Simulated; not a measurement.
## Phonons of NbGaGe in the AlB2 type

Question: is the lattice of NbGaGe in the AlB2 type stable, and if so, what are its coupling constant and resistivity?

Method: DFT PBE, scalar-relativistic, plane waves, PAW; PAW set soft_1.

The structure was built from a prototype and need not be the compound's stable phase.

## Step 1: The structure

Symmetry: P-6m2, No. 187, hexagonal system. Conventional cell: a = 4.045 Å, b = 4.045 Å, c = 4.247 Å, α = 90.00°, β = 90.00°, γ = 120.00°. Nearest to Nb lie 6 Ge at 3.16 Å and 6 Ga at 3.16 Å. Ga has 3 Ge at 2.34 Å and 6 Nb at 3.16 Å nearest. Ge has 3 Ga at 2.34 Å and 6 Nb at 3.16 Å nearest. Farther neighbours are not listed.

## Step 2: Relaxing cell and atoms

The structure is brought to rest under this functional.

Contents of input.yaml:

```yaml
crystal:
  lattice:
    - [4.04467, 0.0, 0.0]
    - [-2.02233, 3.50279, 0.0]
    - [0.0, 0.0, 4.2469]
  atoms:
    - { symbol: Nb, position: [0.0, 0.0, 0.0] }
    - { symbol: Ga, position: [0.33333333, 0.66666667, 0.5] }
    - { symbol: Ge, position: [0.66666667, 0.33333333, 0.5] }
kpoints:
  mp_grid: { grid: [9, 9, 8] }
hamiltonian:
  xc: pbe
  pseudopotentials: { kind: paw, paw: { folder: soft_1 } }
scf:
  occupations: { method: gaussian, width: 0.1 }
output:
  forces: true
  stress: true
  eigenvalues: true
relax:
  adjacent_minimum: "off"
  f_tol: 0.005
  max_steps: 80
  cell: { stress_tol: 0.05 }
```

Command:

```sh
dft run input.yaml --threads 4 --pin off --max-ram 12288MiB --backend cpu --events-out ev --progress --plain --runs-dir out
```

Numbers of over 12 decimals in the logs are rounded to 6 here.

The program printed:

```text
Engine: dft, aarch64-unknown-linux-gnu
Pseudopotentials: kind: paw
Pseudopotential: Nb, paw, valence charge 13, recommended cutoff 420 eV (normal), soft_1/Nb.paw
Pseudopotential: Ga, paw, valence charge 13, recommended cutoff 420 eV (normal), soft_1/Ga.paw
Pseudopotential: Ge, paw, valence charge 14, recommended cutoff 420 eV (normal), soft_1/Ge.paw
Functional definition: PBE
  parameter kappa = 0.804
  parameter beta = 0.066725
  exchange = pbe_x(kappa = kappa, mu = beta*pi^2/3)
  correlation = pbe_c(beta = beta)
Crystal: 3 atoms, lattice volume = 60.169 Å³
Basis set: ecut = 420 eV, 1191 PW (Γ), exchange–correlation on 60×60×60 points (8 copies of the dense FFT grid, shifted against one another)
Bands: 24, of which v1, the nominal top of the filled ones, is band 20 counted from 1 (19 counted from 0)
Symmetry: 12 space group operations
Space group: P-6m2 (ITA 187), of the structure as read, at distance tolerance 3.9e-5 Å
k-points: 60 of 648 (time reversal used)
Non-local potential: Nb, projectors of the file, l = 0: 3, l = 1: 2, l = 2: 2, l = 3: 1
Non-local potential: Ga, projectors of the file, l = 0: 2, l = 1: 2, l = 2: 3, l = 3: 1
Non-local potential: Ge, projectors of the file, l = 0: 2, l = 1: 2, l = 2: 3, l = 3: 1
PAW form: soft (Blöchl's): semilocal exchange-correlation on the pseudo side does not see the compensation charge
PAW one-centre angular grid: Nb, 590 points (default); XC on 64 Gauss nodes
PAW one-centre angular grid: Ga, 590 points (default); XC on 64 Gauss nodes
PAW one-centre angular grid: Ge, 590 points (default); XC on 64 Gauss nodes
Initial density: superposition of atomic densities (chi_scale 0.1, normalization cell, long waves kept (reshape's long-wave potential 0.00 eV rms))
Initial wavefunctions: pseudopotential atomic-orbital guess
Functional: x = pbe(κ = 0.804, μ = 0.219515), c = pbe(β = 0.066725)
SCF iter   1: F=—  HF=-12628.994629 eV  |F-HF|=—  |Δ(HF+E_count)|=         —  Δρ=5.36e-2  dr2=3.33e0  ethr=3.10e-3  ⟨swp⟩=5.7  Hψ=13640  notcnv=0
automatic band count: the SCF goes on with 28 bands, as 24 were too few: the levels above may hold too much charge
preconditioner: auto → Kerker (q_TF=auto, 2.549 Å⁻¹)  [metal: Δε(μ)=0.015 eV  Ē_g=17.236 eV  σ=0.100 eV  W_gap=0.09  n_scr=20 (ndim 8)  ℏωp=27.1 eV  f_vac=0.000  D(μ)=2.01/eV (n_scr^D=20)]
SCF iter   2: F=—  HF=-12628.413423 eV  |F-HF|=—  |Δ(HF+E_count)|=   5.81e-1  Δρ=2.39e-2  dr2=3.21e-1  ethr=3.10e-3  ⟨swp⟩=2.2  Hψ=2850  notcnv=0  defer=107
SCF iter   3: F=—  HF=-12628.378767 eV  |F-HF|=—  |Δ(HF+E_count)|=   3.47e-2  Δρ=1.01e-2  dr2=3.85e-2  ethr=8.03e-4  ⟨swp⟩=2.0  Hψ=2030  notcnv=0  defer=107
SCF iter   4: F=—  HF=-12628.382394 eV  |F-HF|=—  |Δ(HF+E_count)|=   3.63e-3  Δρ=3.17e-3  dr2=3.73e-3  ethr=9.61e-5  ⟨swp⟩=2.1  Hψ=2836  notcnv=0  defer=110
SCF iter   5: F=—  HF=-12628.378889 eV  |F-HF|=—  |Δ(HF+E_count)|=   3.51e-3  Δρ=8.84e-4  dr2=4.51e-4  ethr=9.33e-6  ⟨swp⟩=2.4  Hψ=2544  notcnv=0  defer=110
SCF iter   6: F=—  HF=-12628.379021 eV  |F-HF|=—  |Δ(HF+E_count)|=   1.32e-4  Δρ=2.98e-4  dr2=7.22e-5  ethr=1.13e-6  ⟨swp⟩=2.4  Hψ=2685  notcnv=0  defer=110
SCF iter   7: F=—  HF=-12628.379008 eV  |F-HF|=—  |Δ(HF+E_count)|=   1.32e-5  Δρ=9.38e-5  dr2=7.45e-6  ethr=1.80e-7  ⟨swp⟩=2.0  Hψ=2130  notcnv=0  defer=110
SCF iter   8: F=—  HF=-12628.379006 eV  |F-HF|=—  |Δ(HF+E_count)|=   1.84e-6  Δρ=4.10e-5  dr2=1.32e-6  ethr=1.86e-8  ⟨swp⟩=2.0  Hψ=2509  notcnv=0  defer=110
SCF iter   9: F=—  HF=-12628.379006 eV  |F-HF|=—  |Δ(HF+E_count)|=   5.45e-7  Δρ=1.67e-5  dr2=1.69e-7  ethr=3.30e-9  ⟨swp⟩=2.0  Hψ=2503  notcnv=0  defer=110
SCF iter  10: F=-12628.379006 eV  HF=-12628.379006 eV  |F-HF|=3.81e-9  |Δ(HF+E_count)|=   1.48e-9  Δρ=4.91e-6  dr2=1.32e-8  ethr=2.50e-10  ⟨swp⟩=8.8  Hψ=6127  notcnv=0
SCF 1 converged in 10 iterations: F = -12628.379006 eV  dr2 = 1.32e-8
  greatest PAW one-centre occupation: 0.998 electrons in one spin orbital (limit 2), on the Ge atom at site 2 (counted from 0), in its partial waves of l = 2
relax step   1: F+E_penalty+E_count = -12628.37900567 eV  Δ(F+E_penalty+E_count) = +0.000e0 eV  max|allowed force component| = 5.898e-17 eV/Å  Δτ_max = 0.0000 Å  P = -7.316 GPa  Ω = 60.169 Å³  (10 SCF iters, dr2 threshold 1.00e-7 eV, accepted)
Crystal: 3 atoms, lattice volume = 57.313 Å³
Basis set: ecut = 420 eV, 1141 PW (Γ), exchange–correlation on 60×60×60 points (8 copies of the dense FFT grid, shifted against one another)
Bands: 28, of which v1, the nominal top of the filled ones, is band 20 counted from 1 (19 counted from 0)
Initial density: handed on by an earlier stage of this run
Initial wavefunctions: those handed on with the density
iter 1 solved again at ethr=1.91e-5 eV; its pass at ethr=3.10e-3 eV (dr2=7.65e-3 eV) is discarded
SCF iter   1: F=—  HF=-12628.745241 eV  |F-HF|=—  |Δ(HF+E_count)|=         —  Δρ=3.89e-3  dr2=7.52e-3  ethr=1.91e-5  ⟨swp⟩=1.6  Hψ=10093  notcnv=0
preconditioner: auto → Kerker (q_TF=auto, 2.570 Å⁻¹)  [metal: Δε(μ)=0.022 eV  Ē_g=17.777 eV  σ=0.100 eV  W_gap=0.12  n_scr=20 (ndim 8)  ℏωp=27.7 eV  f_vac=0.000  D(μ)=2.60/eV (n_scr^D=20)]
SCF iter   2: F=—  HF=-12628.744533 eV  |F-HF|=—  |Δ(HF+E_count)|=   7.08e-4  Δρ=2.45e-3  dr2=3.28e-3  ethr=1.88e-5  ⟨swp⟩=1.0  Hψ=1680  notcnv=0
SCF iter   3: F=—  HF=-12628.744037 eV  |F-HF|=—  |Δ(HF+E_count)|=   4.95e-4  Δρ=3.40e-4  dr2=7.18e-5  ethr=8.20e-6  ⟨swp⟩=2.1  Hψ=2205  notcnv=0
SCF iter   4: F=—  HF=-12628.744027 eV  |F-HF|=—  |Δ(HF+E_count)|=   1.05e-5  Δρ=2.24e-4  dr2=2.65e-5  ethr=1.79e-7  ⟨swp⟩=2.0  Hψ=2714  notcnv=0
SCF iter   5: F=—  HF=-12628.744013 eV  |F-HF|=—  |Δ(HF+E_count)|=   1.42e-5  Δρ=6.79e-5  dr2=3.98e-6  ethr=6.62e-8  ⟨swp⟩=2.5  Hψ=2421  notcnv=0
SCF iter   6: F=—  HF=-12628.744012 eV  |F-HF|=—  |Δ(HF+E_count)|=   9.98e-7  Δρ=2.47e-5  dr2=4.86e-7  ethr=9.94e-9  ⟨swp⟩=2.0  Hψ=2546  notcnv=0
SCF iter   7: F=-12628.744011 eV  HF=-12628.744012 eV  |F-HF|=6.36e-8  |Δ(HF+E_count)|=   1.72e-7  Δρ=1.01e-5  dr2=6.58e-8  ethr=7.50e-10  ⟨swp⟩=6.8  Hψ=7852  notcnv=0
SCF 2 converged in 7 iterations: F = -12628.744011 eV  dr2 = 6.58e-8
relax step   2: F+E_penalty+E_count = -12628.74401147 eV  Δ(F+E_penalty+E_count) = -3.650e-1 eV  max|allowed force component| = 1.419e-17 eV/Å  Δτ_max = 0.0000 Å  P = -5.385 GPa  Ω = 57.313 Å³  energy of the carried Pulay correction = +6.378e-4 eV  (7 SCF iters, dr2 threshold 3.00e-7 eV, accepted)
Crystal: 3 atoms, lattice volume = 54.904 Å³
Basis set: ecut = 420 eV, 1117 PW (Γ), exchange–correlation on 60×60×60 points (8 copies of the dense FFT grid, shifted against one another)
[...]
relax step   7: F+E_penalty+E_count = -12629.88764433 eV  Δ(F+E_penalty+E_count) = -2.806e-1 eV  max|allowed force component| = 5.696e-17 eV/Å  Δτ_max = 0.0000 Å  P = +2.263 GPa  Ω = 49.273 Å³  energy of the carried Pulay correction = +2.599e-3 eV  (6 SCF iters, dr2 threshold 3.00e-7 eV, accepted)
relax step   8: F+E_penalty+E_count = -12630.21757151 eV  Δ(F+E_penalty+E_count) = -3.299e-1 eV  max|allowed force component| = 2.872e-17 eV/Å  Δτ_max = 0.0000 Å  P = +5.092 GPa  Ω = 48.000 Å³  energy of the carried Pulay correction = +2.936e-3 eV  (7 SCF iters, dr2 threshold 3.00e-7 eV, accepted)
relax step   9: F+E_penalty+E_count = -12630.31100870 eV  Δ(F+E_penalty+E_count) = -9.344e-2 eV  max|allowed force component| = 1.002e-17 eV/Å  Δτ_max = 0.0000 Å  P = -0.375 GPa  Ω = 50.327 Å³  energy of the carried Pulay correction = +2.309e-3 eV  (6 SCF iters, dr2 threshold 3.00e-7 eV, accepted)
relax step  10: F+E_penalty+E_count = -12630.31942765 eV  Δ(F+E_penalty+E_count) = -8.419e-3 eV  max|allowed force component| = 4.009e-17 eV/Å  Δτ_max = 0.0000 Å  P = -1.238 GPa  Ω = 50.514 Å³  energy of the carried Pulay correction = +2.262e-3 eV  (6 SCF iters, dr2 threshold 3.00e-7 eV, accepted)
relax step  11: F+E_penalty+E_count = -12630.32169660 eV  Δ(F+E_penalty+E_count) = -2.269e-3 eV  max|allowed force component| = 1.465e-17 eV/Å  Δτ_max = 0.0000 Å  P = +0.078 GPa  Ω = 50.002 Å³  energy of the carried Pulay correction = +2.396e-3 eV  (6 SCF iters, dr2 threshold 3.00e-7 eV, accepted)
relax step  12: F+E_penalty+E_count = -12630.32169595 eV  Δ(F+E_penalty+E_count) = +6.453e-7 eV  max|allowed force component| = 4.163e-17 eV/Å  Δτ_max = 0.0000 Å  P = -0.003 GPa  Ω = 50.033 Å³  energy of the carried Pulay correction = +2.387e-3 eV  (6 SCF iters, dr2 threshold 2.36e-8 eV, accepted)
relax step  13: F+E_penalty+E_count = -12630.33036122 eV  Δ(F+E_penalty+E_count) = -8.665e-3 eV  max|allowed force component| = 3.971e-17 eV/Å  Δτ_max = 0.0000 Å  P = +0.295 GPa  Ω = 50.033 Å³  stress off target by 4.66e-1 GPa  SCF on the basis re-selected at this cell (its energy is not comparable with the rows above)  (7 SCF iters)
relax step  14: F+E_penalty+E_count = -12630.33061323 eV  Δ(F+E_penalty+E_count) = -2.520e-4 eV  max|allowed force component| = 3.855e-17 eV/Å  Δτ_max = 0.0000 Å  P = +0.028 GPa  Ω = 50.162 Å³  energy of the carried Pulay correction = -3.503e-5 eV  (6 SCF iters, dr2 threshold 3.00e-7 eV, accepted)
iter 1 solved again at ethr=2.28e-9 eV; its pass at ethr=3.10e-3 eV (dr2=9.14e-7 eV) is discarded
SCF iter   1: F=—  HF=-12630.330660 eV  |F-HF|=—  |Δ(HF+E_count)|=         —  Δρ=3.89e-6  dr2=1.81e-9  ethr=2.28e-9  ⟨swp⟩=3.1  Hψ=12495  notcnv=0
preconditioner: auto → none  [metal: Δε(μ)=0.004 eV  Ē_g=21.095 eV  σ=0.100 eV  W_gap=0.02  n_scr=8 (ndim 8)  ℏωp=32.3 eV  f_vac=0.000  D(μ)=1.76/eV (n_scr^D=8)]
SCF iter   2: F=—  HF=-12630.330647 eV  |F-HF|=—  |Δ(HF+E_count)|=   1.25e-5  Δρ=2.90e-6  dr2=1.49e-9  ethr=4.53e-12  ⟨swp⟩=2.0  Hψ=2880  notcnv=0
SCF iter   3: F=—  HF=-12630.330647 eV  |F-HF|=—  |Δ(HF+E_count)|=  5.60e-10  Δρ=5.85e-7  dr2=1.57e-10  ethr=3.73e-12  ⟨swp⟩=2.0  Hψ=2289  notcnv=0
iter 4 did not close the SCF: its close was put off for the readings that it lacked (scf_convergence_deferred on its scf_iter line)
SCF iter   4: F=-12630.330647 eV  HF=-12630.330647 eV  |F-HF|=1.82e-12  |Δ(HF+E_count)|=  1.82e-10  Δρ=1.17e-7  dr2=4.67e-12  ethr=1.00e-12  ⟨swp⟩=2.0  Hψ=2100  notcnv=0
iter 5 did not close the SCF: its close was put off for the readings that it lacked (scf_convergence_deferred on its scf_iter line)
SCF iter   5: F=-12630.330647 eV  HF=-12630.330647 eV  |F-HF|=1.82e-12  |Δ(HF+E_count)|=    0.00e0  Δρ=3.36e-8  dr2=2.99e-13  ethr=1.00e-12  ⟨swp⟩=1.0  Hψ=1680  notcnv=0
iter 6 did not close the SCF: its close was put off for the readings that it lacked (scf_convergence_deferred on its scf_iter line)
SCF iter   6: F=-12630.330647 eV  HF=-12630.330647 eV  |F-HF|=0.00e0  |Δ(HF+E_count)|=  3.64e-12  Δρ=5.48e-9  dr2=6.77e-15  ethr=1.00e-12  ⟨swp⟩=1.0  Hψ=1680  notcnv=0
iter 7 did not close the SCF: its close was put off for the readings that it lacked (scf_convergence_deferred on its scf_iter line)
SCF iter   7: F=-12630.330647 eV  HF=-12630.330647 eV  |F-HF|=1.82e-12  |Δ(HF+E_count)|=  1.82e-12  Δρ=1.60e-9  dr2=1.21e-15  ethr=1.00e-12  ⟨swp⟩=1.0  Hψ=1680  notcnv=0
SCF iter   8: F=-12630.330647 eV  HF=-12630.330647 eV  |F-HF|=0.00e0  |Δ(HF+E_count)|=  1.82e-12  Δρ=2.73e-10  dr2=2.02e-17  ethr=1.00e-12  ⟨swp⟩=2.0  Hψ=4444  notcnv=0
SCF 15 converged in 8 iterations: F = -12630.330647 eV  dr2 = 2.02e-17
relax step  15: F+E_penalty+E_count = -12630.33064728 eV  Δ(F+E_penalty+E_count) = -3.406e-5 eV  max|allowed force component| = 4.819e-17 eV/Å  Δτ_max = 0.0000 Å  P = +0.027 GPa  Ω = 50.162 Å³  stress off target by 4.87e-2 GPa  SCF on the basis re-selected at this cell (its energy is not comparable with the rows above)  (8 SCF iters)
basis re-selected at this cell: Δ(F+E_penalty+E_count) = -3.406e-5 eV, ΔP = -0.000 GPa vs the last step (what re-selecting the basis moved, of the pressure what is left beyond the Pulay correction that the steps carried, after the strain that the cell walked since its last selection, with what the two solves' SCF thresholds leave and, on support functions, any second-order correction that the steps lacked; it is no m [...]
SCF converged after 8 iterations
Free energy (F): -12630.330647 eV
Harris-Foulkes:  -12630.330647 eV  (|F-HF|=0.00e0)
Internal energy: -12630.321866 eV  (E = F + TS)
E sigma→0 (E₀):  -12630.326256 eV
Entropy (-TS):   -0.008782 eV (-2.927 meV/atom)
Fermi energy:    14.886742 eV
--- Per-component energies (eV) ---
  E_band       = -149.704239
  E_kinetic    = 577.776616
  E_local      = -3605.236472  (includes V_loc(G=0)·N_el)
  E_nonlocal   = 219.382717
  E_hartree    = 1897.152996
  E_xc         = -301.477897
  E_vxc        = -322.866921  (∫ρ·V_xc dr)
  E_paw        = -7085.493088  (= ΣΔE_a)
  E_vpaw       = -813.066014  (= ΣTr[D̂ρ^β])
  E_aug_tail   = -0.000157  (compensation charges beyond the density's cutoff)
  E_ewald      = -4332.426582
  E_smearing   = -0.008782  (= −TS)
  E_closure    = -0.000000  (closes the sum)
  Σ components = -12630.330647   (vs F -12630.330647, Δ=0.00e0)
--- Forces (eV/Å), atoms counted from 1 ---
  atom   1  Nb     0.00000000     0.00000000    -0.00000000
  atom   2  Ga     0.00000000    -0.00000000    -0.00000000
  atom   3  Ge    -0.00000000     0.00000000     0.00000000
  max |Σ_I F_I| component: 5.44e-17 eV/Å
--- Stress (GPa, compression-positive) ---
        0.048744      -0.000000       0.000000
       -0.000000       0.048744       0.000000
        0.000000       0.000000      -0.015088
  P = ⅓ Tr σ = 0.0275 GPa (0.275 kbar)
--- Band table (eV; the first three rows and the last of 60) ---
  k-point 0: bands = [... 16 lower, 10.2795, 10.2795, 12.1216, 15.3251, 15.3251, 17.7210, 17.7210, 19.0020, ... 4 higher]
  k-point 1: bands = [... 16 lower, 10.5903, 10.5903, 12.7734, 14.6415, 14.6415, 18.2369, 18.2369, 18.9014, ... 4 higher]
  k-point 2: bands = [... 16 lower, 11.4925, 11.4925, 13.3298, 13.4469, 13.4469, 16.7226, 18.1735, 18.1735, ... 4 higher]
  k-point 59: bands = [... 16 lower, 10.5197, 11.9018, 12.8362, 14.5806, 15.2003, 15.6980, 16.4438, 16.4713, ... 4 higher]
--- Relaxed structure (13 steps of the walk, 13 accepted, 2 SCFs on fresh bases) ---
  F+E_penalty+E_count = -12630.33064728 eV   max|allowed force component| = 4.819e-17 eV/Å   (the final SCF, on the basis selected at the relaxed cell)
  cell:  # Å, volume = 50.1620 Å³
    - [4.615403, -3.2940921547896436e-6, -1.6363237796909094e-17]
    - [-2.307699, 3.997058, 8.181608784384226e-18]
    - [-1.718137809569461e-17, 0, 2.719096]
  atoms:
    - { symbol: Nb, position: [0, 0, 0] }
    - { symbol: Ga, position: [0.333333, 0.666667, 0.500000] }
    - { symbol: Ge, position: [0.666667, 0.333333, 0.500000] }
```

The job ended after 44 s (4 threads of Arm Neoverse V2, shared host; peak memory 0.56 GiB; 2.7 min of CPU time).

Relaxation path:

| step | energy less that of the first step (eV) | largest force component (eV/Å) | pressure (GPa) | volume (Å³) |
| --- | --- | --- | --- | --- |
| 1 | 0.0000 | 0.0000 | -7.32 | 60.17 |
| 2 | -0.3650 | 0.0000 | -5.39 | 57.31 |
| 3 | -0.6744 | 0.0000 | -3.34 | 54.90 |
| 4 | -0.9100 | 0.0000 | -0.85 | 52.88 |
| 5 | -1.0925 | 0.0000 | -0.85 | 52.04 |
| 6 | -1.2280 | 0.0000 | 0.88 | 50.34 |
| 7 | -1.5086 | 0.0000 | 2.26 | 49.27 |
| 8 | -1.8386 | 0.0000 | 5.09 | 48.00 |
| 9 | -1.9320 | 0.0000 | -0.37 | 50.33 |
| 10 | -1.9404 | 0.0000 | -1.24 | 50.51 |
| 11 | -1.9427 | 0.0000 | 0.08 | 50.00 |
| 12 | -1.9427 | 0.0000 | 0.00 | 50.03 |
| 13* | -1.9514 | 0.0000 | 0.30 | 50.03 |
| 14 | -1.9516 | 0.0000 | 0.03 | 50.16 |
| 15* | -1.9516 | 0.0000 | 0.03 | 50.16 |

Relaxation steps marked * repeat the geometry before them on a plane-wave basis chosen anew for their cell, so energy and pressure can jump there.

The run keeps the 12 symmetry operations that it works with, so distortions that break them were not tested.

```csv
cell as run,before,after,change
a (Å),4.045,4.615,+14.1 %
b (Å),4.045,4.615,+14.1 %
c (Å),4.247,2.719,-36.0 %
volume (Å³/atom),20.06,16.72,-16.6 %
```

The relaxed structure:

```xyz
3
Lattice="4.6154 0.0000 0.0000 -2.3077 3.9971 0.0000 0.0000 0.0000 2.7191" Properties=species:S:1:pos:R:3 pbc="T T T"
Nb    0.0000    0.0000    0.0000
Ga    0.0000    2.6647    1.3595
Ge    2.3077    1.3324    1.3595
```

This step gave:

| Quantity | Value |
| --- | --- |
| pressure | 0.02747 GPa |
| volume per atom | 16.72 Å³/atom |
| metallic on mesh | yes |
| gap on the k-mesh | 0 eV |

The largest force is now zero by symmetry and the largest stress component 0.049 GPa.

## Step 3: Relaxing cell and atoms

The relaxation is repeated from the new cell as a check.

input.yaml, the sections that differ from step 2:

```yaml
crystal:
  lattice:
    - [4.6154032275, -3.2941e-06, 0.0]
    - [-2.307698761, 3.9970580908, 0.0]
    - [0.0, 0.0, 2.7190961252]
  atoms:
    - { symbol: Nb, position: [0.0, 0.0, 0.0] }
    - { symbol: Ga, position: [0.3333333333, 0.6666666667, 0.5] }
    - { symbol: Ge, position: [0.6666666667, 0.3333333333, 0.5] }
kpoints:
  mp_grid: { grid: [9, 9, 10] }
# hamiltonian, scf, output, relax: as in step 2
```

The program printed:

```text
[the first part of the log is left out]
  E_vxc        = -322.840980  (∫ρ·V_xc dr)
  E_paw        = -7085.566851  (= ΣΔE_a)
  E_vpaw       = -813.199916  (= ΣTr[D̂ρ^β])
  E_aug_tail   = -0.000160  (compensation charges beyond the density's cutoff)
  E_ewald      = -4329.433501
  E_smearing   = -0.007657  (= −TS)
  E_closure    = -0.000000  (closes the sum)
  Σ components = -12630.335419   (vs F -12630.335419, Δ=0.00e0)
[...]
--- Stress (GPa, compression-positive) ---
        0.023958      -0.000000       0.000000
       -0.000000       0.023958       0.000000
        0.000000       0.000000       0.004977
  P = ⅓ Tr σ = 0.0176 GPa (0.176 kbar)
--- Band table (eV; the first three rows and the last of 72) ---
[...]
--- Relaxed structure (4 steps of the walk, 4 accepted, 1 SCFs on fresh bases) ---
[...]
cell:  # Å, volume = 50.2575 Å³
    - [4.637081, -3.3095579550196885e-6, 0.0]
    - [-2.318538, 4.015832, 0.0]
    - [0.0, 0.0, 2.698864]
  atoms:
    - { symbol: Nb, position: [0, 0, 0.0] }
    - { symbol: Ga, position: [0.333333, 0.666667, 0.500000] }
    - { symbol: Ge, position: [0.666667, 0.333333, 0.500000] }
```

It took 12 s on 4 threads; peak memory 0.53 GiB.

The steps of the relaxation:

```csv
step,energy less that of the first step (eV),largest force component (eV/Å),pressure (GPa),volume (Å³)
1,0.0000,0.0000,0.02,50.16
2,-0.0031,0.0000,0.12,50.23
3,-0.0031,0.0000,-0.08,50.30
4,-0.0032,0.0000,0.02,50.26
5,-0.0032,0.0000,0.02,50.26
```

The log counts 1 steps on a newly chosen plane-wave basis, not all of them marked here; energy and pressure can jump at such steps.

```
conventional cell, symmetrised  before  after  change
                         a (Å)   4.615  4.637  +0.5 %
                         b (Å)   4.615  4.637  +0.5 %
                         c (Å)   2.719  2.699  -0.7 %
              volume (Å³/atom)   16.72  16.75  +0.2 %
```

Final coordinates:

```cif
data_structure
_symmetry_space_group_name_H-M 'P 1'
_symmetry_Int_Tables_number 1
_cell_length_a 4.6371
_cell_length_b 4.6371
_cell_length_c 2.6989
_cell_angle_alpha 90.000
_cell_angle_beta 90.000
_cell_angle_gamma 120.000
_cell_volume 50.26
loop_
_atom_site_label
_atom_site_type_symbol
_atom_site_fract_x
_atom_site_fract_y
_atom_site_fract_z
_atom_site_occupancy
Nb1 Nb 0.00000 0.00000 0.00000 1
Ga2 Ga 0.33333 0.66667 0.50000 1
Ge3 Ge 0.66667 0.33333 0.50000 1
```

This step gave:

| Quantity | Value |
| --- | --- |
| pressure | 0.01763 GPa |
| volume per atom | 16.75 Å³/atom |

The largest force is now zero by symmetry and the largest stress component 0.024 GPa.

(Continued in part 2 of 3.)

[Logs are printed without paths, hosts, clocks, repeated set-up lines and the standing remarks that a program may print on its own settings, such as how far it seeks lower states.]

[Hosts, paths, dates, database ids (printed as entryN), source tags and the programs' standing remarks are cut or masked in the printed files.]
